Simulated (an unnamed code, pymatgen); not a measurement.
**An unknown phase: cell and symmetry from its lines**

A single-phase powder gives the lines below with Cu Kα (mean) X-rays, λ = 1.54184 Å. It contains Cd, V and P. Its calculated density is 6.13 g/cm³.

Simulated with pymatgen: kinematic powder X-ray diffraction, neutral independent atoms without anomalous dispersion, Lorentz-polarisation factor of an unpolarised beam without monochromator; isotropic B of 1.48 Å² (Cd), 1.91 Å² (V) and 1.86 Å² (P). Listed are lines of intensity 1 or more between 10° and 80°.

```tsv
2θ (°)	d (Å)	I
24.223	3.6743	31.9
31.693	2.8233	9.8
36.476	2.4633	51.3
37.160	2.4195	100.0
38.344	2.3475	11.3
45.432	1.9964	39.9
50.567	1.8050	1.0
52.142	1.7542	7.2
53.955	1.6994	16.0
59.611	1.5510	18.8
60.918	1.5208	8.7
66.202	1.4116	9.7
68.558	1.3688	9.0
71.611	1.3177	1.1
73.132	1.2940	10.3
74.641	1.2716	1.4
75.263	1.2626	1.3
78.017	1.2248	3.5
78.436	1.2193	13.0
79.175	1.2098	3.1
```

**Task.** Index the lines, give the cell and say what the absences tell of the space group.

The lines index on tetragonal axes, where 1/d² = (h² + k²)/a² + l²/c². Least squares over the listed lines gives 1/a² = 0.062729 and 1/c² = 0.011342 Å⁻².

```
2θ (°)  1/d² obs  hkl  1/d² calc
24.223   0.07407  101    0.07407
31.693   0.12546  110    0.12546
36.476   0.16481  103    0.16480
37.160   0.17082  112    0.17082
38.344   0.18147  004    0.18147
45.432   0.25091  200    0.25091
50.567   0.30693  114    0.30692
52.142   0.32499  211    0.32498
53.955   0.34626  105    0.34627
59.611   0.41571  213    0.41572
60.918   0.43238  204    0.43238
66.202   0.50182  220    0.50183
68.558   0.53376  116    0.53376
71.611   0.57590  301    0.57590
73.132   0.59718  215    0.59718
74.641   0.61847  107    0.61847
75.263   0.62729  310    0.62729
78.017   0.66663  303    0.66663
78.436   0.67265  312    0.67265
79.175   0.68330  224    0.68329
```

Cell: a = 3.9927 Å, c = 9.3899 Å; volume 149.7 Å³.

All indices obey h+k+l=2n, so the lattice is body-centred (I). The space group sets no further condition on zones or rows. Absences alone leave I4, I-4, I4/m, I422, I4mm, I-4m2, I-42m and I4/mmm; intensities must choose among them. The listed lines don't settle it: they also obey conditions that the true group lacks (for one, 00l: l=4n), since the lines that break them are weak, overlapped or out of range. Groups such as I4_1 and I4_122, each with conditions of its own, can't be excluded from this list.

The cell's mass is ρV/1.6605 = 552 u, which 2 × V2CdP2 (276.24 u each) matches.

The pattern was computed from this structure, V₂CdP₂, I4/mmm (no. 139):

```
site  atom    x    y       z
  2a    Cd    0    0       0
  4d     V    0  1/2     1/4
  4e     P  1/2  1/2  0.1186
```

A made-up structure: cell and coordinates come from a PBEsol relaxation of a made-up starting structure.

Wall times of the underlying runs (V2CdP2), all on 4 threads of Arm Neoverse V1, shared host:

| program | run | level | atoms | k-mesh | cutoff | wall time |
| --- | --- | --- | --- | --- | --- | --- |
| pymatgen | X-ray powder pattern | – | – | – | – | 1.7 s |
| unnamed code | cell relaxation | PBEsol, spin-polarised | 5 | 10×10×10 | 420 eV | 1.9 min |

[Logs are printed without paths, hosts, clocks, repeated set-up lines and the standing remarks that a program may print on its own settings, such as how far it seeks lower states.]

[A formula made up here can match a known compound.]
